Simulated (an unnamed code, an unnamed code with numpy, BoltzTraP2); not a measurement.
# Carriers in KRbF2 (invented, CuAu-ordered zincblende type), part 2 of 3

Aim: where do the bands of KRbF2 (invented, CuAu-ordered zincblende type) have their extrema, how heavy are electrons and holes, and what Seebeck coefficient follows?

unnamed code; DFT PBE, scalar-relativistic, plane waves, PAW.

So far, gap on the ground-state mesh (eV): step 2 (a first look on a coarse mesh) 4.77; step 3 (relaxation) 4.75; step 4 (tight relaxation) 4.75. The relaxed cell has a = 4.330, c = 6.104 Å (conventional setting).

## 5. Band mesh and path

Transport needs the bands over the whole zone. They are solved at fixed density on 14×14×10 points, with empty bands.

Input file input.yaml:

```yaml
crystal:
  lattice:
    - [4.3304147002, 0.0, 0.0]
    - [0.0, 4.3304147002, 0.0]
    - [0.0, 0.0, 6.1038107711]
  atoms:
    - { symbol: K, position: [0.0, 0.0, 0.0] }
    - { symbol: Rb, position: [0.5, 0.5, 0.5] }
    - { symbol: F, position: [0.0, 0.5, 0.2340557147] }
    - { symbol: F, position: [0.5, 0.0, 0.7659442853] }
kpoints:
  mp_grid: { grid: [6, 6, 4] }
  band_path:
    path:
      - [[0.0, 0.0, 0.0], [0.0, 0.5, 0.0], [0.5, 0.5, 0.0], [0.0, 0.0, 0.0], [0.0, 0.0, 0.5], [0.0, 0.5, 0.5], [0.5, 0.5, 0.5], [0.0, 0.0, 0.5]]
      - [[0.0, 0.5, 0.0], [0.0, 0.5, 0.5]]
      - [[0.5, 0.5, 0.0], [0.5, 0.5, 0.5]]
    npoints: 8
hamiltonian:
  xc: pbe
scf:
  occupations: { method: gaussian, width: 0.01 }
  n_extra_bands: 10
output:
  eigenvalues: true
  boltztrap: { nscf_kmesh: [14, 14, 10] }
checkpoint:
  read: start.run
  write: ck
  compress: false
  write_wavefunctions: false
  write_every: 100000
```

On the command line:

```bash
$ dft run input.yaml --threads 2 --pin off --max-ram 5120MiB --backend cpu --events-out ev --progress --plain --runs-dir out
```

Numbers of over 12 decimals in the logs are rounded to 6 here.

What it wrote:

```text
Warning: checkpoint.read: basis.xc_grid differs: saved 2, current 1 (points along each axis for each point of the dense box; where the key is left out runs that use forces, runs that use the stress, dielectric runs by a finite field, finite-displacement phonons, runs of phonons.displacement_patterns under a GGA or a meta-GGA, phonons by method: dfpt, dielectric runs by the response, runs on support functions, runs on [...]
[...]
Crystal: 4 atoms, lattice volume = 114.462 Å³
Basis set: ecut = 420 eV, 2245 PW (Γ)
Bands: 26, of which v1, the nominal top of the filled ones, is band 16 counted from 1 (15 counted from 0)
Symmetry: 8 space group operations
[...]
k-points: 30 of 144 (time reversal used)
[...]
SCF iter   1: F=—  HF=-6426.721664 eV  |F-HF|=—  |Δ(HF+E_count)|=         —  Δρ=1.43e-6  dr2=1.93e-9  ethr=4.40e-7  ⟨swp⟩=3.7  Hψ=6613  notcnv=0  defer=1
eigensolver tolerance schedule: the retry pair's looser diagonalisation over-reported the residual by 72998.18 of it (diagonalisation noise at an unbounded share of the residual, at the tolerance the schedule requests for it); recorded, not acted on — ethr = c·dr2/N_el stays at c = 1.0e-1
[...]
SCF iter   2: F=—  HF=-6426.721662 eV  |F-HF|=—  |Δ(HF+E_count)|=   1.50e-6  Δρ=1.28e-6  dr2=9.71e-10  ethr=6.03e-12  ⟨swp⟩=6.0  Hψ=3308  notcnv=0
SCF iter   3: F=-6426.721662 eV  HF=-6426.721662 eV  |F-HF|=1.15e-9  |Δ(HF+E_count)|=  3.79e-10  Δρ=4.84e-7  dr2=1.41e-10  ethr=3.03e-12  ⟨swp⟩=1.0  Hψ=1860  notcnv=0
SCF 1 converged in 3 iterations: F = -6426.721662 eV  dr2 = 1.41e-10
[...]
NSCF: frozen V_eff on 75 k-points
[...]
SCF converged after 3 iterations
Free energy (F): -6426.721662 eV
[...]
Internal energy: -6426.721662 eV  (E = F + TS)
E sigma→0 (E₀):  -6426.721662 eV
Fermi energy:    2.116700 eV
[...]
--- Band table (eV; the first three rows and the last of 30) ---
  k-point 0: bands = [... 12 lower, -0.5828, -0.5743, -0.3553, -0.3553, 4.4917, 7.4700, 7.5080, 10.8413, ... 6 higher]
  k-point 1: bands = [... 12 lower, -0.5558, -0.5558, -0.3846, -0.3846, 4.8853, 6.9736, 7.9320, 9.9671, ... 6 higher]
  k-point 2: bands = [... 12 lower, -0.5133, -0.5133, -0.4292, -0.4292, 5.7013, 6.1175, 8.7544, 8.8003, ... 6 higher]
  k-point 29: bands = [... 12 lower, -0.5627, -0.4158, -0.3501, -0.3501, 7.3626, 7.5456, 7.5456, 8.2508, ... 6 higher]
```

The job ended after 31 s (2 threads of Arm Neoverse V2, shared host; peak memory 0.53 GiB; 62 s of CPU time).

This step gave:

```yaml
free_energy: -6426.7217 eV
gap_on_the_ground_state_mesh: 4.750 eV
direct_gap_on_the_ground_state_mesh: 4.847 eV
```

Electronic bands along the path, in eV, zero at the Fermi level of the run; v1 is the highest filled band, c1 the lowest empty one:

| point | v4 | v3 | v2 | v1 | c1 | c2 | c3 | c4 |
| --- | --- | --- | --- | --- | --- | --- | --- | --- |
| Γ | -2.70 | -2.69 | -2.47 | -2.47 | 2.38 | 5.35 | 5.39 | 8.72 |
| halfway | -2.67 | -2.64 | -2.52 | -2.51 | 3.13 | 5.33 | 5.75 | 7.85 |
| X | -2.63 | -2.61 | -2.57 | -2.56 | 4.57 | 4.71 | 6.68 | 6.75 |
| halfway | -2.58 | -2.55 | -2.52 | -2.43 | 4.91 | 5.01 | 5.82 | 6.10 |
| M | -2.56 | -2.47 | -2.47 | -2.38 | 5.01 | 5.44 | 5.44 | 5.71 |
| halfway | -2.61 | -2.61 | -2.58 | -2.44 | 3.79 | 5.43 | 5.68 | 6.66 |
| Γ | -2.70 | -2.69 | -2.47 | -2.47 | 2.38 | 5.35 | 5.39 | 8.72 |
| halfway | -2.67 | -2.67 | -2.50 | -2.50 | 2.77 | 4.86 | 5.82 | 7.85 |
| Z | -2.63 | -2.63 | -2.55 | -2.55 | 3.58 | 4.00 | 6.64 | 6.68 |
| halfway | -2.66 | -2.63 | -2.56 | -2.55 | 4.13 | 4.39 | 6.82 | 6.84 |
| R | -2.63 | -2.60 | -2.58 | -2.54 | 5.02 | 5.05 | 6.15 | 6.38 |
| halfway | -2.66 | -2.56 | -2.53 | -2.52 | 5.14 | 5.25 | 5.80 | 6.46 |
| A | -2.68 | -2.53 | -2.47 | -2.47 | 5.25 | 5.43 | 5.43 | 6.13 |
| halfway | -2.65 | -2.63 | -2.55 | -2.54 | 4.55 | 4.72 | 6.58 | 6.97 |
| Z | -2.63 | -2.63 | -2.55 | -2.55 | 3.58 | 4.00 | 6.64 | 6.68 |
| jump to X | -2.63 | -2.61 | -2.57 | -2.56 | 4.57 | 4.71 | 6.68 | 6.75 |
| halfway | -2.63 | -2.58 | -2.57 | -2.57 | 4.78 | 4.84 | 6.44 | 6.57 |
| R | -2.63 | -2.60 | -2.58 | -2.54 | 5.02 | 5.05 | 6.15 | 6.38 |
| jump to M | -2.56 | -2.47 | -2.47 | -2.38 | 5.01 | 5.44 | 5.44 | 5.71 |
| halfway | -2.60 | -2.47 | -2.47 | -2.43 | 5.12 | 5.43 | 5.43 | 5.89 |
| A | -2.68 | -2.53 | -2.47 | -2.47 | 5.25 | 5.43 | 5.43 | 6.13 |

The electronic bands as a text plot (rows in eV, shown from -2.9 to 5.7 only):

```
    5.5 |+++       +++++++++++++             ++++            ++++
    5.2 |   ++    +++++        +         ++++++++++         +++++
    4.8 |     ++++++   +        +      ++         ++    ++++
    4.5 |      +        +        +    +            ++   ++
    4.1 |     +                   ++++              ++++
    3.7 |    +           +         +++               +++
    3.4 |                 ++     ++
    3.0 |   +
    2.7 | ++                ++ ++
    2.3 |+                    +
    1.9 |
    1.6 |
    1.2 |
    0.9 |
    0.5 |
    0.1 |
   -0.2 |
   -0.6 |
   -0.9 |
   -1.3 |
   -1.7 |
   -2.0 |
   -2.4 |*****  ****************************************   ******
   -2.7 |********************************************************
         Γ     X     M        Γ   Z      R     A       Z|X R|M  A
```

The path shows an indirect gap of 4.75 eV (valence top at M, conduction bottom at Γ). The least direct gap is 4.85 eV.

## 6. Curvature at the band edges

Central differences along 13 directions give the curvature at each extremum. Two step lengths are used, which the caption names.

input.yaml, the sections that differ from step 5:

```yaml
kpoints:
  mp_grid: { grid: [6, 6, 4] }
output:
  eigenvalues: true
  eigenstates:
    kpoints:
      - [0.0, 0.0, 0.0]
      - [0.005513655, 0.0, 0.0]
      - [0.0, 0.005513655, 0.0]
      - [0.0, 0.0, 0.007771613]
      - [0.003898743, 0.003898743, 0.0]
      - [0.003898743, -0.003898743, 0.0]
      - [0.003898743, 0.0, 0.00549536]
      - [0.003898743, 0.0, -0.00549536]
      [... 151 more points cut here ...]
# crystal, hamiltonian, scf, checkpoint: as in step 5
```

What it wrote:

```text
[...]
Crystal: 4 atoms, lattice volume = 114.462 Å³
Basis set: ecut = 420 eV, 2245 PW (Γ)
Bands: 26, of which v1, the nominal top of the filled ones, is band 16 counted from 1 (15 counted from 0)
Symmetry: 8 space group operations
[...]
k-points: 30 of 144 (time reversal used)
[...]
SCF iter   3: F=-6426.721662 eV  HF=-6426.721662 eV  |F-HF|=1.15e-9  |Δ(HF+E_count)|=  3.79e-10  Δρ=4.84e-7  dr2=1.41e-10  ethr=3.03e-12  ⟨swp⟩=1.0  Hψ=1860  notcnv=0
SCF 1 converged in 3 iterations: F = -6426.721662 eV  dr2 = 1.41e-10
[...]
SCF converged after 3 iterations
Free energy (F): -6426.721662 eV
[...]
Internal energy: -6426.721662 eV  (E = F + TS)
E sigma→0 (E₀):  -6426.721662 eV
Fermi energy:    2.116700 eV
[...]
--- Band table (eV; the first three rows and the last of 30) ---
  k-point 0: bands = [... 12 lower, -0.5828, -0.5743, -0.3553, -0.3553, 4.4917, 7.4700, 7.5080, 10.8413, ... 6 higher]
  k-point 1: bands = [... 12 lower, -0.5558, -0.5558, -0.3846, -0.3846, 4.8853, 6.9736, 7.9320, 9.9671, ... 6 higher]
  k-point 2: bands = [... 12 lower, -0.5133, -0.5133, -0.4292, -0.4292, 5.7013, 6.1175, 8.7544, 8.8003, ... 6 higher]
  k-point 29: bands = [... 12 lower, -0.5627, -0.4158, -0.3501, -0.3501, 7.3626, 7.5456, 7.5456, 8.2508, ... 6 higher]
```

The job ended after 22 s (2 threads; peak memory 0.47 GiB).

This step gave:

* gap: 4.750 eV
* least direct gap at the extrema: 4.847 eV

Principal masses from central differences at 0.008 and 0.03 1/Å; none where several bands meet, where no mass tensor could be fitted or where the gap at the point is too small for a parabola. Band extrema:

| band | point | k1 | k2 | k3 | valleys in the zone | degeneracy | E - E_VBM (eV) | direct gap there (eV) | m1 (m_e) | m2 (m_e) | m3 (m_e) | DOS mass of one valley (m_e) | conductivity mass (m_e) | non-parabolicity (1/eV) |
| --- | --- | --- | --- | --- | --- | --- | --- | --- | --- | --- | --- | --- | --- | --- |
| conduction | Γ | 0 | 0 | 0 | 1 | 1 | 4.75 | 4.847 | 0.598 | 0.598 | 0.611 | 0.602 | 0.602 | - |
| valence | M | -0.5 | -0.5 | 0 | 1 | 1 | 0 | 7.387 | 4.08 | 6.5 | 6.5 | 5.57 | 5.43 | - |
| valence | A | -0.5 | -0.5 | -0.5 | 1 | 2 | -0.0918 | 7.713 | - | - | - | - | - | - |

Cartesian directions of the cell. Directional masses, by row:

| band | point | branch from the edge | offset from the edge (eV) | m along 100 (m_e) | m along 010 (m_e) | m along 001 (m_e) | m along 110 (m_e) | m along 101 (m_e) | m along 011 (m_e) | m along 111 (m_e) |
| --- | --- | --- | --- | --- | --- | --- | --- | --- | --- | --- |
| conduction | Γ | 1 | 0 | 0.598 | 0.598 | 0.611 | 0.598 | 0.604 | 0.604 | 0.602 |
| valence | M | 1 | 0 | 6.13 | 6.13 | 4.13 | 6.91 | 4.94 | 4.94 | 5.51 |
| valence | M | 2 | 0.0974 | 6.79 | 6.79 | - | 7.57 | 15.2 | 15.2 | 12.1 |
| valence | M | 3 | 0.0974 | 5.16 | 5.16 | - | 4.82 | 11.2 | 11.2 | 7.53 |
| valence | A | 1 | 0 | 6.51 | 6.51 | - | 7.45 | 11.9 | 11.9 | 10.6 |
| valence | A | 2 | 0 | 6.36 | 6.36 | - | 5.65 | 11.7 | 11.7 | 8.16 |
| valence | A | 3 | 0.0657 | 30.6 | 30.6 | - | 30.6 | - | - | - |

Band alignment, in eV, zero at the valence-band maximum:

|  | energy (eV) |
| --- | --- |
| conduction Γ | 4.75 |
| valence M | 0.00 |
| valence M | -0.10 |
| valence M | -0.10 |
| valence A | -0.09 |
| valence A | -0.09 |
| valence A | -0.16 |

The refined gap is 4.750 eV, within a few meV of the value on the ground-state mesh.

## 7. Boltzmann transport at constant relaxation time

The bands are interpolated by star functions and summed on a fine mesh. With rigid bands and one relaxation time τ, the Seebeck coefficient is free of τ and the conductivities scale with it.

This step: DFT PBE, scalar-relativistic, plane waves, PAW (unnamed code with numpy post-processing).

Numbers from this step:

```yaml
hole_density_of_states_mass_at_300_k: 9.34 m_e, all valleys
electron_density_of_states_mass_at_300_k: 0.601 m_e, all valleys; rough where light
gap_used: 4.750 eV
```

Rigid bands, constant relaxation time; rows that the mesh does not resolve are left out; y agrees with x. Transport, by row, the first 40 of 48 rows:

| T (K) | doping (cm^-3, + holes) | mu - E_VBM (eV) | S x (uV/K) | S z (uV/K) | sigma/tau x (1/(Ω m s)) | sigma/tau z (1/(Ω m s)) | kappa_e/tau x (W/(m K s)) | kappa_e/tau z (W/(m K s)) | S² sigma/tau x (W/(m K² s)) | S² sigma/tau z (W/(m K² s)) | R_H, B along z (cm³/C) | Lorenz number (1e-8 V²/K²) | conductivity mass (m_e) | minority/majority carriers | mean S with tau ~ 1/DOS (uV/K) |
| --- | --- | --- | --- | --- | --- | --- | --- | --- | --- | --- | --- | --- | --- | --- | --- |
| 300 | -1.00e21 | 5.312 | -18.8 | -18 | 4.08e19 | 3.93e19 | 2.96e14 | 2.86e14 | 1.44e10 | 1.28e10 | -0.00623 | 2.42 | 0.699 | 4.20e-90 | -9.2 |
| 300 | -3.00e20 | 5.009 | -41.5 | -41.9 | 1.32e19 | 1.29e19 | 9.36e13 | 9.15e13 | 2.27e10 | 2.27e10 | -0.0208 | 2.36 | 0.644 | 1.70e-84 | -26.5 |
| 300 | -1.00e20 | 4.873 | -81.8 | -82.1 | 4.53e18 | 4.39e18 | 3.01e13 | 2.93e13 | 3.03e10 | 2.96e10 | -0.0623 | 2.22 | 0.629 | 9.70e-82 | -56.9 |
| 300 | -3.00e19 | 4.796 | -153.6 | -153 | 1.38e18 | 1.34e18 | 8.36e12 | 8.18e12 | 3.25e10 | 3.14e10 | -0.208 | 2.02 | 0.619 | 6.30e-80 | -116.6 |
| 300 | -1.00e19 | 4.753 | -236.6 | -234.9 | 4.61e17 | 4.51e17 | 2.66e12 | 2.62e12 | 2.58e10 | 2.49e10 | -0.625 | 1.93 | 0.615 | 1.00e-78 | -192.9 |
| 300 | -3.00e18 | 4.717 | -336 | -333.6 | 1.38e17 | 1.36e17 | 7.81e11 | 7.73e11 | 1.56e10 | 1.51e10 | -2.09 | 1.88 | 0.614 | 1.40e-77 | -289 |
| 300 | -1.00e18 | 4.687 | -429.4 | -426.8 | 4.62e16 | 4.54e16 | 2.58e11 | 2.56e11 | 8.51e9 | 8.28e9 | -6.27 | 1.87 | 0.614 | 1.30e-76 | -381.3 |
| 300 | -1.00e17 | 4.627 | -627.2 | -624.6 | 4.62e15 | 4.55e15 | 2.58e10 | 2.55e10 | 1.82e9 | 1.77e9 | -62.7 | 1.86 | 0.614 | 1.30e-74 | -578.6 |
| 300 | 1.00e17 | 0.2295 | 1012 | 963.1 | 2.18e14 | 3.91e14 | 1.47e9 | 1.51e9 | 2.23e8 | 3.62e8 | 46.5 | 1.79 | 10.2 | 1.30e-74 | 895.5 |
| 300 | 1.00e18 | 0.17 | 814.1 | 764.7 | 2.18e15 | 3.91e15 | 1.47e10 | 1.51e10 | 1.44e9 | 2.28e9 | 4.64 | 1.79 | 10.2 | 1.30e-76 | 697.1 |
| 300 | 3.00e18 | 0.1415 | 719.5 | 670 | 6.54e15 | 1.17e16 | 4.41e10 | 4.52e10 | 3.38e9 | 5.26e9 | 1.55 | 1.79 | 10.2 | 1.50e-77 | 602.5 |
| 300 | 1.00e19 | 0.1103 | 615.9 | 566.4 | 2.18e16 | 3.90e16 | 1.47e11 | 1.50e11 | 8.26e9 | 1.25e10 | 0.464 | 1.79 | 10.2 | 1.30e-78 | 498.8 |
| 300 | 3.00e19 | 0.0818 | 521.8 | 472 | 6.52e16 | 1.17e17 | 4.39e11 | 4.50e11 | 1.78e10 | 2.60e10 | 0.154 | 1.79 | 10.3 | 1.50e-79 | 404.5 |
| 300 | 1.00e20 | 0.05 | 420.1 | 369.4 | 2.16e17 | 3.84e17 | 1.45e12 | 1.48e12 | 3.82e10 | 5.24e10 | 0.0458 | 1.79 | 10.4 | 1.30e-80 | 302 |
| 300 | 3.00e20 | 0.02 | 330.8 | 277.9 | 6.39e17 | 1.11e18 | 4.25e12 | 4.31e12 | 7.00e10 | 8.61e10 | 0.0148 | 1.79 | 10.6 | 1.40e-81 | 210.6 |
| 300 | 1.00e21 | -0.0162 | 243.1 | 183.7 | 2.04e18 | 3.33e18 | 1.30e13 | 1.29e13 | 1.21e11 | 1.12e11 | 0.00405 | 1.75 | 11.4 | 1.00e-82 | 116.9 |
| 600 | -1.00e21 | 5.308 | -37.6 | -36.2 | 4.06e19 | 3.91e19 | 5.78e14 | 5.57e14 | 5.73e10 | 5.13e10 | -0.00624 | 2.37 | 0.703 | 9.60e-45 | -18.9 |
| 600 | -3.00e20 | 5.002 | -79.7 | -80 | 1.31e19 | 1.28e19 | 1.74e14 | 1.69e14 | 8.34e10 | 8.21e10 | -0.0208 | 2.2 | 0.649 | 1.20e-41 | -53.1 |
| 600 | -1.00e20 | 4.856 | -143.4 | -143.9 | 4.48e18 | 4.36e18 | 5.46e13 | 5.33e13 | 9.22e10 | 9.03e10 | -0.0624 | 2.03 | 0.634 | 5.90e-40 | -107.5 |
| 600 | -3.00e19 | 4.759 | -233 | -233.1 | 1.36e18 | 1.32e18 | 1.56e13 | 1.53e13 | 7.38e10 | 7.18e10 | -0.208 | 1.92 | 0.628 | 1.30e-38 | -190.4 |
| 600 | -1.00e19 | 4.692 | -323.2 | -323 | 4.54e17 | 4.42e17 | 5.10e12 | 5.01e12 | 4.75e10 | 4.62e10 | -0.624 | 1.88 | 0.626 | 1.40e-37 | -277.8 |
| 600 | -3.00e18 | 4.626 | -425.4 | -425 | 1.36e17 | 1.33e17 | 1.52e12 | 1.49e12 | 2.47e10 | 2.40e10 | -2.08 | 1.86 | 0.625 | 1.70e-36 | -378.8 |
| 600 | -1.00e18 | 4.568 | -519.6 | -519.2 | 4.55e16 | 4.43e16 | 5.05e11 | 4.96e11 | 1.23e10 | 1.20e10 | -6.24 | 1.86 | 0.625 | 1.60e-35 | -472.7 |
| 600 | -1.00e17 | 4.449 | -717.8 | -717.4 | 4.55e15 | 4.44e15 | 5.05e10 | 4.96e10 | 2.34e9 | 2.28e9 | -62.4 | 1.85 | 0.624 | 1.60e-33 | -670.7 |
| 600 | 1.00e17 | 0.5434 | 1112 | 1060 | 1.40e14 | 1.59e14 | 7.24e8 | 7.53e8 | 1.73e8 | 1.78e8 | 46.2 | 0.837 | 19.3 | 1.60e-33 | 1010 |
| 600 | 1.00e18 | 0.4243 | 913.1 | 861.6 | 1.40e15 | 1.59e15 | 7.24e9 | 7.53e9 | 1.17e9 | 1.18e9 | 4.62 | 0.837 | 19.3 | 1.60e-35 | 812.1 |
| 600 | 3.00e18 | 0.3675 | 818.4 | 766.9 | 4.19e15 | 4.76e15 | 2.17e10 | 2.26e10 | 2.81e9 | 2.80e9 | 1.54 | 0.837 | 19.3 | 1.70e-36 | 717.5 |
| 600 | 1.00e19 | 0.3052 | 714.7 | 663.2 | 1.40e16 | 1.58e16 | 7.24e10 | 7.53e10 | 7.14e9 | 6.97e9 | 0.462 | 0.837 | 19.3 | 1.60e-37 | 613.7 |
| 600 | 3.00e19 | 0.2484 | 620 | 568.5 | 4.19e16 | 4.75e16 | 2.17e11 | 2.26e11 | 1.61e10 | 1.53e10 | 0.154 | 0.837 | 19.3 | 1.70e-38 | 519.1 |
| 600 | 1.00e20 | 0.1859 | 516.4 | 465 | 1.39e17 | 1.57e17 | 7.20e11 | 7.49e11 | 3.72e10 | 3.40e10 | 0.0461 | 0.836 | 19.4 | 1.60e-39 | 415.7 |
| 600 | 3.00e20 | 0.1286 | 422.2 | 370.8 | 4.16e17 | 4.65e17 | 2.13e12 | 2.23e12 | 7.41e10 | 6.40e10 | 0.0153 | 0.834 | 19.6 | 1.70e-40 | 321.7 |
| 600 | 1.00e21 | 0.0645 | 319.7 | 268.8 | 1.36e18 | 1.47e18 | 6.81e12 | 7.18e12 | 1.39e11 | 1.06e11 | 0.00456 | 0.828 | 20.2 | 1.50e-41 | 220.5 |
| 900 | -1.00e21 | 5.3 | -56.1 | -54.4 | 4.03e19 | 3.88e19 | 8.36e14 | 8.01e14 | 1.27e11 | 1.15e11 | -0.00625 | 2.3 | 0.708 | 1.80e-29 | -29.8 |
| 900 | -3.00e20 | 4.987 | -112.7 | -112.4 | 1.30e19 | 1.27e19 | 2.44e14 | 2.36e14 | 1.65e11 | 1.60e11 | -0.0208 | 2.08 | 0.656 | 3.30e-27 | -78.4 |
| 900 | -1.00e20 | 4.827 | -187.5 | -187.8 | 4.43e18 | 4.31e18 | 7.75e13 | 7.52e13 | 1.56e11 | 1.52e11 | -0.0624 | 1.94 | 0.642 | 7.90e-26 | -146.5 |
| 900 | -3.00e19 | 4.705 | -283.1 | -283.3 | 1.34e18 | 1.30e18 | 2.26e13 | 2.20e13 | 1.07e11 | 1.05e11 | -0.208 | 1.87 | 0.637 | 1.30e-24 | -238.1 |
| 900 | -1.00e19 | 4.611 | -375.3 | -375.4 | 4.48e17 | 4.36e17 | 7.45e12 | 7.25e12 | 6.30e10 | 6.14e10 | -0.624 | 1.85 | 0.635 | 1.30e-23 | -328.8 |
| 900 | -3.00e18 | 4.515 | -478.2 | -478.2 | 1.34e17 | 1.31e17 | 2.23e12 | 2.17e12 | 3.07e10 | 2.99e10 | -2.08 | 1.84 | 0.635 | 1.50e-22 | -431.1 |
| 900 | -1.00e18 | 4.429 | -572.6 | -572.7 | 4.48e16 | 4.36e16 | 7.41e11 | 7.22e11 | 1.47e10 | 1.43e10 | -6.24 | 1.84 | 0.634 | 1.30e-21 | -525.4 |
| 900 | -1.00e17 | 4.25 | -770.9 | -771 | 4.48e15 | 4.36e15 | 7.41e10 | 7.22e10 | 2.66e9 | 2.59e9 | -62.4 | 1.84 | 0.634 | 1.30e-19 | -723.6 |

Mean of the diagonal. The Seebeck coefficient by p-type doping:

| p-type doping (cm^-3) | 300 K (μV/K) | 600 K (μV/K) | 900 K (μV/K) |
| --- | --- | --- | --- |
| 1.0e17 | 996 | 1094 | 1131 |
| 1.0e18 | 798 | 896 | 932 |
| 3.0e18 | 703 | 801 | 838 |
| 1.0e19 | 599 | 698 | 734 |
| 3.0e19 | 505 | 603 | 639 |
| 1.0e20 | 403 | 499 | 536 |
| 3.0e20 | 313 | 405 | 441 |
| 1.0e21 | 223 | 303 | 337 |

The density of states has structure finer than the step of the table below, so its rows give means over 0.25 eV, whole bins alone (the curve runs from -1.5 to 6.22 eV). Peaks (eV: height): -0.340: 31.7, -0.260: 44.0, -0.180: 46.8.

Table of density of states by energy, zero at the valence-band maximum; means over each step:

| energy (eV) | density of states (states/eV/cell) |
| --- | --- |
| -0.75 | 0 |
| -0.50 | 9.18 |
| -0.25 | 33.2 |
| 0.00 | 5.64 |
| 0.25 | 0 |
| 0.50 | 0 |
| 0.75 | 0 |
| 1.00 | 0 |
| 1.25 | 0 |
| 1.50 | 0 |
| 1.75 | 0 |
| 2.00 | 0 |
| 2.25 | 0 |
| 2.50 | 0 |
| 2.75 | 0 |
| 3.00 | 0 |
| 3.25 | 0 |
| 3.50 | 0 |
| 3.75 | 0 |
| 4.00 | 0 |
| 4.25 | 0 |
| 4.50 | 0 |
| 4.75 | 0.0448 |
| 5.00 | 0.196 |
| 5.25 | 0.301 |
| 5.50 | 0.411 |
| 5.75 | 0.517 |
| 6.00 | 0.648 |

Settings: bands on 14×14×10 points, 1379 star functions (5 a point), sums on 81×81×60; no shift of the gap.

The thermal density-of-states mass of electrons, 0.60 mₑ, agrees with 0.60 mₑ from the curvature and the valley count.

(Part 2 of 3 ends here.)

[Launcher and loader lines and one remark on files are left out of these logs.]

[Logs are printed without paths, hosts, clocks, repeated set-up lines and the standing remarks that a program may print on its own settings, such as how far it seeks lower states.]

[Hosts, paths, dates, database ids (printed as entryN), source tags and the programs' standing remarks are cut or masked in the printed files.]
